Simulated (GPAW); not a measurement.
# Ballistic transport through a Pb chain with one Co atom in line, cheap and dear

Wanted: the zero-bias transmission of a Pb chain with one Co atom in line on a ladder of levels, with run times.

Main program and level: GPAW 26.7.0; GPAW LCAO, PAW setups; Landauer transmission from Green's functions with principal layers (ASE), zero bias.

## (1) Set-up

The cell holds 11 atoms: 10 Pb and 1 Co. Cell: a = 9.000 Å, b = 9.000 Å, c = 31.069 Å, α = 90.0°, β = 90.0°, γ = 90.0°. Regions: left lead, 5 atoms (5 Pb); channel, 1 atom (1 Co); right lead, 5 atoms (5 Pb). Vacuum lies along a and b. The structure is stacked along c, and the current runs across the ab planes.

As a file:

```cif
data_structure
_symmetry_space_group_name_H-M 'P 1'
_symmetry_Int_Tables_number 1
_cell_length_a 9.0000
_cell_length_b 9.0000
_cell_length_c 31.0690
_cell_angle_alpha 90.000
_cell_angle_beta 90.000
_cell_angle_gamma 90.000
_cell_volume 2516.59
loop_
_atom_site_label
_atom_site_type_symbol
_atom_site_fract_x
_atom_site_fract_y
_atom_site_fract_z
_atom_site_occupancy
Pb1 Pb 0.50000 0.50000 0.04667 1
Pb2 Pb 0.50000 0.50000 0.14001 1
Pb3 Pb 0.50000 0.50000 0.23335 1
Pb4 Pb 0.50000 0.50000 0.32669 1
Pb5 Pb 0.50000 0.50000 0.42003 1
Co6 Co 0.50000 0.50000 0.50000 1
Pb7 Pb 0.50000 0.50000 0.57997 1
Pb8 Pb 0.50000 0.50000 0.67331 1
Pb9 Pb 0.50000 0.50000 0.76665 1
Pb10 Pb 0.50000 0.50000 0.85999 1
Pb11 Pb 0.50000 0.50000 0.95333 1
```

## (2) GPAW, dzp

Localised orbitals split the wire into layers that couple to their neighbours alone, which is what the Green's function method needs; double zeta with polarisation is the usual level for numbers.

Input file run.py:

```python
import json
import numpy as np
from ase import Atoms
from ase.transport.calculators import TransportCalculator
from gpaw import GPAW, FermiDirac
from gpaw.lcao.tools import get_lcao_hamiltonian
from scipy.linalg import eigh

# The junction with lead layers at both ends, along the third cell vector
device = Atoms(
    ['Pb', 'Pb', 'Pb', 'Pb', 'Pb', 'Co', 'Pb', 'Pb', 'Pb', 'Pb', 'Pb'],
    positions=[
        [4.50000, 4.50000, 1.45000],
        [4.50000, 4.50000, 4.35000],
        [4.50000, 4.50000, 7.25000],
        [4.50000, 4.50000, 10.15000],
        [4.50000, 4.50000, 13.05000],
        [4.50000, 4.50000, 15.53450],
        [4.50000, 4.50000, 18.01900],
        [4.50000, 4.50000, 20.91900],
        [4.50000, 4.50000, 23.81900],
        [4.50000, 4.50000, 26.71900],
        [4.50000, 4.50000, 29.61900]],
    cell=[[9.0, 0.0, 0.0], [0.0, 9.0, 0.0], [0.0, 0.0, 31.069]],
    pbc=True,
    magmoms=[0.0, 0.0, 0.0, 0.0, 0.0, 2.0, 0.0, 0.0, 0.0, 0.0, 0.0])

# One principal layer of the lead: the first 3 atoms of the device
lead = Atoms(
    ['Pb', 'Pb', 'Pb'],
    positions=[
        [4.50000, 4.50000, 1.45000],
        [4.50000, 4.50000, 4.35000],
        [4.50000, 4.50000, 7.25000]],
    cell=[[9.0, 0.0, 0.0], [0.0, 9.0, 0.0], [0.0, 0.0, 8.7]],
    pbc=True,
    magmoms=[0.0, 0.0, 0.0])

settings = dict(mode='lcao', basis='dzp', xc='PBE', h=0.18,
                occupations=FermiDirac(0.1), maxiter=250,
                mixer=dict(beta=0.05, nmaxold=8, weight=100.0),
                convergence=dict(density=0.0001))
energies = np.arange(-3, 3 + 1e-9, 0.075)
eta = 0.0001
n1, n2 = 1, 1
# k and -k transmit alike, so half of the mesh across the current serves
mesh = [(i, j) for i in range(n1) for j in range(n2) if (i, j) <= (-i % n1, -j % n2)]
weights = np.array([1 if (i, j) == (-i % n1, -j % n2) else 2 for i, j in mesh]) / (n1 * n2)

# [... helper functions left out ...]
fermi_lead = ground_state(lead, (1, 1, 13), 'lead.txt')
fermi_device = ground_state(device, (1, 1, 3), 'device.txt')
# [... loop over the mesh left out, but for ...]
        # Shift the lead onto the potential of the device's first layer
        shift = ((H[:, 0, 0] - H0[:, 0, 0]) / S0[0, 0]).real.mean()
# [...]
kT = 8.617333e-5 * 77
bias = [0.1, 0.2, 0.5, 1.0, 1.5, 2.0]
# [... integrals and printing left out ...]
```

Run with:

```
$ OMP_NUM_THREADS=1 OPENBLAS_NUM_THREADS=1 python run.py
```

The log of the run:

```text
basis functions: device 245, principal layer 69
Fermi level: lead -2.5492 eV, device -2.5332 eV; lead shifted by 0.0113 eV
largest coupling past the next layer 2.76e-08 eV, largest misfit of the first layer 0.058 eV
  E-E_F (eV)   T up        T down      [channel counts left out]
    -3.000    5.4131e-11  2.6204e-11
    -2.925    1.3717e-10  5.7454e-11
    -2.850    4.4147e-10  1.4814e-10
    -2.775    2.1266e-09  4.7738e-10
    -2.700    2.8628e-08  2.1911e-09
    -2.625    2.7659e-07  2.0968e-08
    -2.550    6.2437e-08  1.1136e-04
    -2.475    1.6533e-07  5.6965e-07
    -2.400    2.5378e-01  3.7952e-01
    -2.325    6.1790e-01  7.9047e-01
    -2.250    7.9747e-01  9.3303e-01
    -2.175    8.9226e-01  9.8445e-01
    -2.100    9.4392e-01  9.9864e-01
    -2.025    9.7215e-01  9.9624e-01
    -1.950    9.8718e-01  9.8625e-01
    -1.875    9.9465e-01  9.7295e-01
[...]
2.475    1.1581e+00  1.1607e+00
     2.550    1.0879e+00  1.0648e+00
     2.625    1.0128e+00  9.7065e-01
     2.700    9.3776e-01  8.8208e-01
     2.775    8.7023e-01  8.0124e-01
     2.850    8.1723e-01  7.2842e-01
     2.925    8.0556e-01  7.1047e-01
     3.000    8.0670e-01  7.1398e-01
conductance at 77 K: 1.9467 G0 a cell; thermopower -0.6157 uV/K
current from the zero-bias T(E) at 0.1 V: 15.113 uA
current from the zero-bias T(E) at 0.2 V: 30.337 uA
current from the zero-bias T(E) at 0.5 V: 77.55 uA
current from the zero-bias T(E) at 1.0 V: 158.66 uA
current from the zero-bias T(E) at 1.5 V: 228.97 uA
current from the zero-bias T(E) at 2.0 V: 287.62 uA
```

Run time: 12 min. Hardware: 1 thread of Intel Xeon Platinum 8488C (Sapphire Rapids), shared host; peak memory 1.9 GiB.

Numbers from this step:

```yaml
conductance: 1.947 G₀
largest_coupling_past_the_next_principal_layer: 2.76e-8 eV
largest_misfit_of_the_first_principal_layer: 0.05765 eV
shift_that_aligns_the_lead: 0.01134 eV
basis_functions_of_the_junction: 245
basis_functions_of_a_principal_layer: 69
transmission_at_the_fermi_level_spin_up: 1.454
transmission_at_the_fermi_level_spin_down: 2.435
```

Each spin. The transmission, zone mean by energy, zero at the Fermi level:

```csv
energy (eV),"T, spin up","T, spin down"
-3.00,5.4e-11,2.6e-11
-2.77,2.1e-9,4.8e-10
-2.55,6.2e-8,1.1e-4
-2.40,0.254,0.380
-2.17,0.892,0.984
-1.95,0.987,0.986
-1.73,0.999,0.944
-1.65,0.999,0.929
-1.57,0.999,0.916
-1.35,0.726,0.879
-1.12,0.751,0.848
-0.90,0.836,0.821
-0.75,0.844,0.805
-0.53,1.15,2.21
-0.30,1.30,2.55
-0.07,1.39,2.44
0.00,1.45,2.44
0.07,1.54,2.48
0.30,1.82,2.67
0.53,1.93,2.68
0.75,1.90,2.60
0.90,1.89,2.50
1.12,1.92,2.25
1.35,1.96,1.96
1.57,1.90,1.75
1.73,1.78,1.67
1.95,1.58,1.59
2.17,1.39,1.47
2.40,1.22,1.25
2.55,1.09,1.06
2.77,0.870,0.801
3.00,0.807,0.714
```

Not self-consistent under bias; the bias window is split evenly. Table of current through one cell, from the zero-bias transmission by bias:

| bias (V) | current through one cell, from the zero-bias transmission (μA) |
| --- | --- |
| 0.100 | 15.1 |
| 0.200 | 30.3 |
| 0.500 | 77.6 |
| 1.000 | 159 |
| 1.500 | 229 |
| 2.000 | 288 |

The transmission of the three most open eigenchannels by energy, zero at the Fermi level:

| energy (eV) | channel 1 up | channel 2 up | channel 3 up | channel 1 down | channel 2 down | channel 3 down |
| --- | --- | --- | --- | --- | --- | --- |
| -3.00 | 5.3e-11 | 1.2e-12 | 0 | 2.5e-11 | 0 | 0 |
| -2.77 | 2.1e-9 | 1.1e-12 | 0 | 4.8e-10 | 0 | 0 |
| -2.55 | 6.2e-8 | 0 | 0 | 1.1e-4 | 0 | 0 |
| -2.25 | 0.797 | 0 | 0 | 0.933 | 0 | 0 |
| -2.02 | 0.972 | 0 | 0 | 0.996 | 0 | 0 |
| -1.80 | 0.998 | 0 | 0 | 0.958 | 0 | 0 |
| -1.57 | 0.999 | 0 | 0 | 0.916 | 0 | 0 |
| -1.35 | 0.726 | 0 | 0 | 0.879 | 0 | 0 |
| -1.05 | 0.802 | 0 | 0 | 0.839 | 0 | 0 |
| -0.82 | 0.842 | 0 | 0 | 0.813 | 5.2e-11 | 5.2e-11 |
| -0.60 | 0.844 | 0.105 | 0.105 | 0.792 | 0.615 | 0.615 |
| -0.38 | 0.839 | 0.220 | 0.220 | 0.964 | 0.964 | 0.793 |
| -0.15 | 0.832 | 0.256 | 0.256 | 0.888 | 0.888 | 0.731 |
| 0.00 | 0.827 | 0.313 | 0.313 | 0.855 | 0.855 | 0.725 |
| 0.15 | 0.822 | 0.407 | 0.407 | 0.918 | 0.918 | 0.715 |
| 0.38 | 0.816 | 0.534 | 0.534 | 0.995 | 0.995 | 0.702 |
| 0.60 | 0.810 | 0.559 | 0.559 | 0.985 | 0.985 | 0.689 |
| 0.82 | 0.806 | 0.542 | 0.542 | 0.936 | 0.936 | 0.680 |
| 1.05 | 0.802 | 0.552 | 0.552 | 0.834 | 0.834 | 0.673 |
| 1.35 | 0.800 | 0.581 | 0.581 | 0.668 | 0.645 | 0.645 |
| 1.57 | 0.799 | 0.549 | 0.549 | 0.668 | 0.542 | 0.542 |
| 1.80 | 0.798 | 0.459 | 0.459 | 0.670 | 0.486 | 0.486 |
| 2.02 | 0.799 | 0.356 | 0.356 | 0.675 | 0.442 | 0.442 |
| 2.25 | 0.799 | 0.268 | 0.268 | 0.682 | 0.365 | 0.365 |
| 2.55 | 0.801 | 0.143 | 0.143 | 0.694 | 0.186 | 0.186 |
| 2.77 | 0.804 | 0.0333 | 0.0333 | 0.704 | 0.0489 | 0.0489 |
| 3.00 | 0.807 | 1.5e-11 | 1.5e-11 | 0.714 | 2.1e-11 | 2.1e-11 |

Site moment by atom:

```
atom  site moment (μB)
 Pb1              0.01
 Pb2             -0.02
 Pb3              0.00
 Pb4              0.05
 Pb5             -0.11
 Co6              1.74
 Pb7             -0.11
 Pb8              0.05
 Pb9              0.00
Pb10             -0.02
Pb11              0.01
```

Couplings past the next layer reach 2.8e-8 eV, small enough to drop; the matrix elements of the cell's first layer differ from the bulk lead's by up to 0.058 eV. That layer keeps its own values in the calculation, and only beyond it is the lead taken as perfect. The Fermi levels of lead and junction count from different zeros of potential, one for each periodic cell; with both set to zero, the small remaining shift is what aligns them. Without spin-orbit coupling, which is large for these atoms, channel counts and T are those of the scalar-relativistic bands. By hand: G = 1.947 × 77.48 μS = 151 μS, a resistance of 6.63 kΩ; at 0.1 V a linear junction would pass 15.1 μA, and the integral over the bias window gives 15.1 μA.

## (3) Single-zeta polarised basis

The second zeta is dropped, the polarisation orbitals stay.

run.py: that of step 2 with these lines changed.

```diff
@@ -38,3 +38,3 @@
 
-settings = dict(mode='lcao', basis='dzp', xc='PBE', h=0.18,
+settings = dict(mode='lcao', basis='szp(dzp)', xc='PBE', h=0.18,
                 occupations=FermiDirac(0.1), maxiter=250,
```

The log of the run:

```text
basis functions: device 149, principal layer 42
Fermi level: lead -2.7188 eV, device -2.6435 eV; lead shifted by 0.0171 eV
largest coupling past the next layer 2.75e-08 eV, largest misfit of the first layer 0.069 eV
  E-E_F (eV)   T up        T down      [channel counts left out]
    -3.000    4.0753e-11  1.5823e-11
    -2.925    1.1074e-10  3.6531e-11
    -2.850    3.8620e-10  9.7325e-11
    -2.775    2.1830e-09  3.1897e-10
    -2.700    7.3034e-08  1.4739e-09
    -2.625    3.9531e-08  1.4618e-08
    -2.550    1.8236e-08  5.3042e-06
    -2.475    3.0110e-08  1.2014e-07
    -2.400    2.4545e-07  4.6484e-07
    -2.325    3.4176e-01  4.5984e-01
    -2.250    6.4400e-01  7.8607e-01
    -2.175    8.0594e-01  9.2166e-01
    -2.100    8.9604e-01  9.7771e-01
    -2.025    9.4673e-01  9.9695e-01
    -1.950    9.7475e-01  9.9817e-01
    -1.875    9.8939e-01  9.9037e-01
[...]
2.475    1.1420e+00  1.1583e+00
     2.550    1.0758e+00  1.0598e+00
     2.625    1.0044e+00  9.6497e-01
     2.700    9.3258e-01  8.7837e-01
     2.775    8.6856e-01  8.0236e-01
     2.850    8.1983e-01  7.3691e-01
     2.925    8.0273e-01  7.0967e-01
     3.000    8.0334e-01  7.1313e-01
conductance at 77 K: 1.7581 G0 a cell; thermopower -0.88 uV/K
current from the zero-bias T(E) at 0.1 V: 13.66 uA
current from the zero-bias T(E) at 0.2 V: 27.462 uA
current from the zero-bias T(E) at 0.5 V: 70.92 uA
current from the zero-bias T(E) at 1.0 V: 150.25 uA
current from the zero-bias T(E) at 1.5 V: 221.29 uA
current from the zero-bias T(E) at 2.0 V: 281.86 uA
```

Elapsed: 10 min, on 1 thread; peak memory 1.9 GiB.

Numbers from this step:

| Quantity | Value |
| --- | --- |
| conductance | 1.758 G₀ |
| largest coupling past the next principal layer | 2.75e-8 eV |
| largest misfit of the first principal layer | 0.06866 eV |
| shift that aligns the lead | 0.01711 eV |
| basis functions of the junction | 149 |
| basis functions of a principal layer | 42 |
| transmission at the Fermi level, spin up | 1.395 |
| transmission at the Fermi level, spin down | 2.117 |

Each spin. The transmission, zone mean by energy, zero at the Fermi level:

| energy (eV) | T, spin up | T, spin down |
| --- | --- | --- |
| -3.00 | 4.1e-11 | 1.6e-11 |
| -2.77 | 2.2e-9 | 3.2e-10 |
| -2.55 | 1.8e-8 | 5.3e-6 |
| -2.40 | 2.5e-7 | 4.6e-7 |
| -2.17 | 0.806 | 0.922 |
| -1.95 | 0.975 | 0.998 |
| -1.73 | 0.999 | 0.964 |
| -1.65 | 0.999 | 0.949 |
| -1.57 | 0.991 | 0.934 |
| -1.35 | 0.918 | 0.892 |
| -1.12 | 0.919 | 0.855 |
| -0.90 | 0.903 | 0.823 |
| -0.75 | 0.893 | 0.805 |
| -0.53 | 1.20 | 2.49 |
| -0.30 | 1.28 | 1.85 |
| -0.07 | 1.33 | 2.10 |
| 0.00 | 1.39 | 2.12 |
| 0.07 | 1.49 | 2.19 |
| 0.30 | 1.85 | 2.51 |
| 0.53 | 1.99 | 2.66 |
| 0.75 | 1.93 | 2.67 |
| 0.90 | 1.90 | 2.62 |
| 1.12 | 1.95 | 2.41 |
| 1.35 | 2.03 | 2.07 |
| 1.43 | 2.04 | 1.96 |
| 1.57 | 1.98 | 1.80 |
| 1.73 | 1.85 | 1.69 |
| 1.95 | 1.59 | 1.59 |
| 2.17 | 1.37 | 1.48 |
| 2.40 | 1.20 | 1.25 |
| 2.55 | 1.08 | 1.06 |
| 2.77 | 0.869 | 0.802 |
| 3.00 | 0.803 | 0.713 |

Not self-consistent under bias; the bias window is split evenly. The current through one cell, from the zero-bias transmission by bias:

```
bias (V)  current through one cell, from the zero-bias transmission (μA)
   0.100                                                            13.7
   0.200                                                            27.5
   0.500                                                            70.9
   1.000                                                             150
   1.500                                                             221
   2.000                                                             282
```

Transmission of the three most open eigenchannels against energy, zero at the Fermi level:

```csv
energy (eV),channel 1 up,channel 2 up,channel 3 up,channel 1 down,channel 2 down,channel 3 down
-3.00,4.1e-11,0,0,1.6e-11,0,0
-2.77,2.2e-9,0,0,3.2e-10,0,0
-2.55,1.8e-8,0,0,5.3e-6,0,0
-2.25,0.644,0,0,0.786,0,0
-2.02,0.947,0,0,0.997,0,0
-1.80,0.996,0,0,0.978,0,0
-1.57,0.991,0,0,0.934,0,0
-1.35,0.918,0,0,0.892,0,0
-1.05,0.914,0,0,0.844,0,0
-0.82,0.898,0,0,0.814,6.0e-11,6.0e-11
-0.60,0.883,0.117,0.117,0.790,0.790,0.790
-0.38,0.870,0.208,0.208,0.995,0.995,0.791
-0.15,0.859,0.215,0.215,0.725,0.725,0.716
0.00,0.853,0.271,0.271,0.712,0.702,0.702
0.15,0.847,0.381,0.381,0.796,0.796,0.703
0.38,0.839,0.548,0.548,0.948,0.948,0.689
0.60,0.832,0.573,0.573,0.996,0.996,0.678
0.82,0.827,0.541,0.541,0.990,0.990,0.669
1.05,0.821,0.552,0.552,0.918,0.918,0.663
1.35,0.816,0.608,0.608,0.704,0.704,0.659
1.57,0.812,0.585,0.585,0.660,0.568,0.568
1.80,0.809,0.478,0.478,0.664,0.494,0.494
2.02,0.806,0.352,0.352,0.670,0.446,0.446
2.25,0.804,0.255,0.255,0.679,0.369,0.369
2.55,0.802,0.137,0.137,0.692,0.184,0.184
2.77,0.802,0.0333,0.0333,0.703,0.0499,0.0499
3.00,0.803,2.0e-11,2.0e-11,0.713,2.9e-11,2.9e-11
```

Site moment by atom:

```csv
atom,site moment (μB)
Pb1,0.02
Pb2,-0.03
Pb3,0.00
Pb4,0.07
Pb5,-0.15
Co6,1.99
Pb7,-0.15
Pb8,0.07
Pb9,0.00
Pb10,-0.03
Pb11,0.02
```

The conductance, 1.76 G₀, lies 10 % below that of the dzp run.

## (4) Minimal basis

The minimal basis is the cheapest rung: no second zeta and no polarisation.

run.py: that of step 3 with these lines changed.

```diff
@@ -38,3 +38,3 @@
 
-settings = dict(mode='lcao', basis='szp(dzp)', xc='PBE', h=0.18,
+settings = dict(mode='lcao', basis='sz(dzp)', xc='PBE', h=0.18,
                 occupations=FermiDirac(0.1), maxiter=250,
```

The log of the run:

```text
basis functions: device 96, principal layer 27
Fermi level: lead -2.6065 eV, device -2.5105 eV; lead shifted by 0.0158 eV
largest coupling past the next layer 2.77e-08 eV, largest misfit of the first layer 0.058 eV
  E-E_F (eV)   T up        T down      [channel counts left out]
    -3.000    2.0495e-10  7.0144e-11
    -2.925    7.6678e-10  1.9366e-10
    -2.850    5.5074e-09  6.8728e-10
[...]
2.925    8.7107e-01  7.5714e-01
     3.000    8.7233e-01  7.6213e-01
conductance at 77 K: 1.7159 G0 a cell; thermopower -0.6338 uV/K
current from the zero-bias T(E) at 0.1 V: 13.324 uA
current from the zero-bias T(E) at 0.2 V: 26.757 uA
current from the zero-bias T(E) at 0.5 V: 68.786 uA
current from the zero-bias T(E) at 1.0 V: 146.4 uA
current from the zero-bias T(E) at 1.5 V: 222.62 uA
current from the zero-bias T(E) at 2.0 V: 282.44 uA
```

The job ended after 5.3 min (1 thread; peak memory 1.7 GiB).

Numbers from this step:

- conductance: 1.716 G₀
- largest coupling past the next principal layer: 2.77e-8 eV
- largest misfit of the first principal layer: 0.05807 eV
- shift that aligns the lead: 0.01581 eV
- basis functions of the junction: 96
- basis functions of a principal layer: 27
- transmission at the Fermi level, spin up: 1.396
- transmission at the Fermi level, spin down: 2.031

Each spin. Table of transmission, zone mean by energy, zero at the Fermi level:

| energy (eV) | T, spin up | T, spin down |
| --- | --- | --- |
| -3.00 | 2.0e-10 | 7.0e-11 |
| -2.77 | 2.1e-4 | 3.9e-9 |
| -2.55 | 2.8e-8 | 6.9e-8 |
| -2.40 | 0.311 | 0.394 |
| -2.17 | 0.898 | 0.967 |
| -1.95 | 0.992 | 0.994 |
| -1.73 | 0.999 | 0.958 |
| -1.57 | 0.967 | 0.930 |
| -1.35 | 0.959 | 0.893 |
| -1.12 | 0.940 | 0.864 |
| -0.90 | 0.923 | 0.844 |
| -0.75 | 0.913 | 0.840 |
| -0.53 | 1.22 | 2.79 |
| -0.30 | 1.29 | 2.39 |
| -0.07 | 1.34 | 2.03 |
| 0.00 | 1.40 | 2.03 |
| 0.07 | 1.47 | 2.08 |
| 0.30 | 1.74 | 2.36 |
| 0.53 | 1.85 | 2.59 |
| 0.75 | 1.79 | 2.68 |
| 0.90 | 1.75 | 2.66 |
| 1.12 | 1.75 | 2.43 |
| 1.35 | 1.78 | 2.01 |
| 1.57 | 1.73 | 1.67 |
| 1.73 | 1.62 | 1.52 |
| 1.95 | 1.40 | 1.39 |
| 2.17 | 1.23 | 1.28 |
| 2.40 | 1.10 | 1.12 |
| 2.55 | 1.02 | 0.979 |
| 2.77 | 0.908 | 0.812 |
| 3.00 | 0.872 | 0.762 |

The conductance, 1.72 G₀, lies 12 % below that of the dzp run.

## (5) LDA in the dzp basis: xc = "LDA"

Back in the dzp basis, the functional changes from PBE to LDA, to set the spread between functionals beside that between bases.

run.py: that of step 4 with these lines changed.

```diff
@@ -38,3 +38,3 @@
 
-settings = dict(mode='lcao', basis='sz(dzp)', xc='PBE', h=0.18,
+settings = dict(mode='lcao', basis='dzp', xc='LDA', h=0.18,
                 occupations=FermiDirac(0.1), maxiter=250,
```

The log of the run:

```text
basis functions: device 245, principal layer 69
Fermi level: lead -2.8322 eV, device -2.8217 eV; lead shifted by 0.0152 eV
largest coupling past the next layer 2.83e-08 eV, largest misfit of the first layer 0.040 eV
  E-E_F (eV)   T up        T down      [channel counts left out]
    -3.000    6.0379e-11  2.4173e-11
    -2.925    1.6071e-10  5.3289e-11
    -2.850    5.5715e-10  1.3886e-10
[...]
2.925    7.9355e-01  7.1849e-01
     3.000    7.9534e-01  7.2110e-01
conductance at 77 K: 2.3054 G0 a cell; thermopower -0.1953 uV/K
current from the zero-bias T(E) at 0.1 V: 17.862 uA
current from the zero-bias T(E) at 0.2 V: 35.72 uA
current from the zero-bias T(E) at 0.5 V: 88.631 uA
current from the zero-bias T(E) at 1.0 V: 172.6 uA
current from the zero-bias T(E) at 1.5 V: 240.74 uA
current from the zero-bias T(E) at 2.0 V: 299.33 uA
```

Elapsed: 2.8 min, on 1 thread; peak memory 1.9 GiB.

This step gave:

| Item | Value |
| --- | --- |
| conductance | 2.305 G₀ |
| largest coupling past the next principal layer | 2.83e-8 eV |
| largest misfit of the first principal layer | 0.03987 eV |
| shift that aligns the lead | 0.01519 eV |
| basis functions of the junction | 245 |
| basis functions of a principal layer | 69 |
| transmission at the Fermi level, spin up | 1.873 |
| transmission at the Fermi level, spin down | 2.738 |

The conductance, 2.31 G₀, lies 18 % above that of the dzp run.

## (6) The ladder

Times are for 1 thread of Intel Xeon Platinum 8488C (Sapphire Rapids), shared host. Results by setting:

```
no.      run  conductance (G₀)     time  memory (GiB)
  1      dzp             1.947   12 min           1.9
  2      szp             1.758   10 min           1.9
  3       sz             1.716  5.3 min           1.7
  4  dzp LDA             2.305  2.8 min           1.9
```

## (7) The levels side by side

The curves are compared point by point over the common energies.

This step: comparison of transmission and cost over codes and levels (GPAW 26.7.0).

Ladder, by row:

| step | code | T at the Fermi level (sum over the listed spins) | conductance (G0) | r.m.s. T(E) from the first | wall time (s) | peak memory (GiB) | threads |
| --- | --- | --- | --- | --- | --- | --- | --- |
| dzp | GPAW | 3.889 | 1.947 | 0 | 741.9 | 1.87 | 1 |
| szp | GPAW | 3.511 | 1.758 | 0.2539 | 628.3 | 1.88 | 1 |
| sz | GPAW | 3.428 | 1.716 | 0.293 | 317.2 | 1.74 | 1 |
| dzp-LDA | GPAW | 4.611 | 2.305 | 0.213 | 169.8 | 1.89 | 1 |

(Continued in part 2 of 2.)

[Logs are printed without paths, hosts, clocks, repeated set-up lines and the standing remarks that a program may print on its own settings, such as how far it seeks lower states.]

[Hosts, paths, dates, database ids (printed as entryN), source tags and the programs' standing remarks are cut or masked in the printed files.]
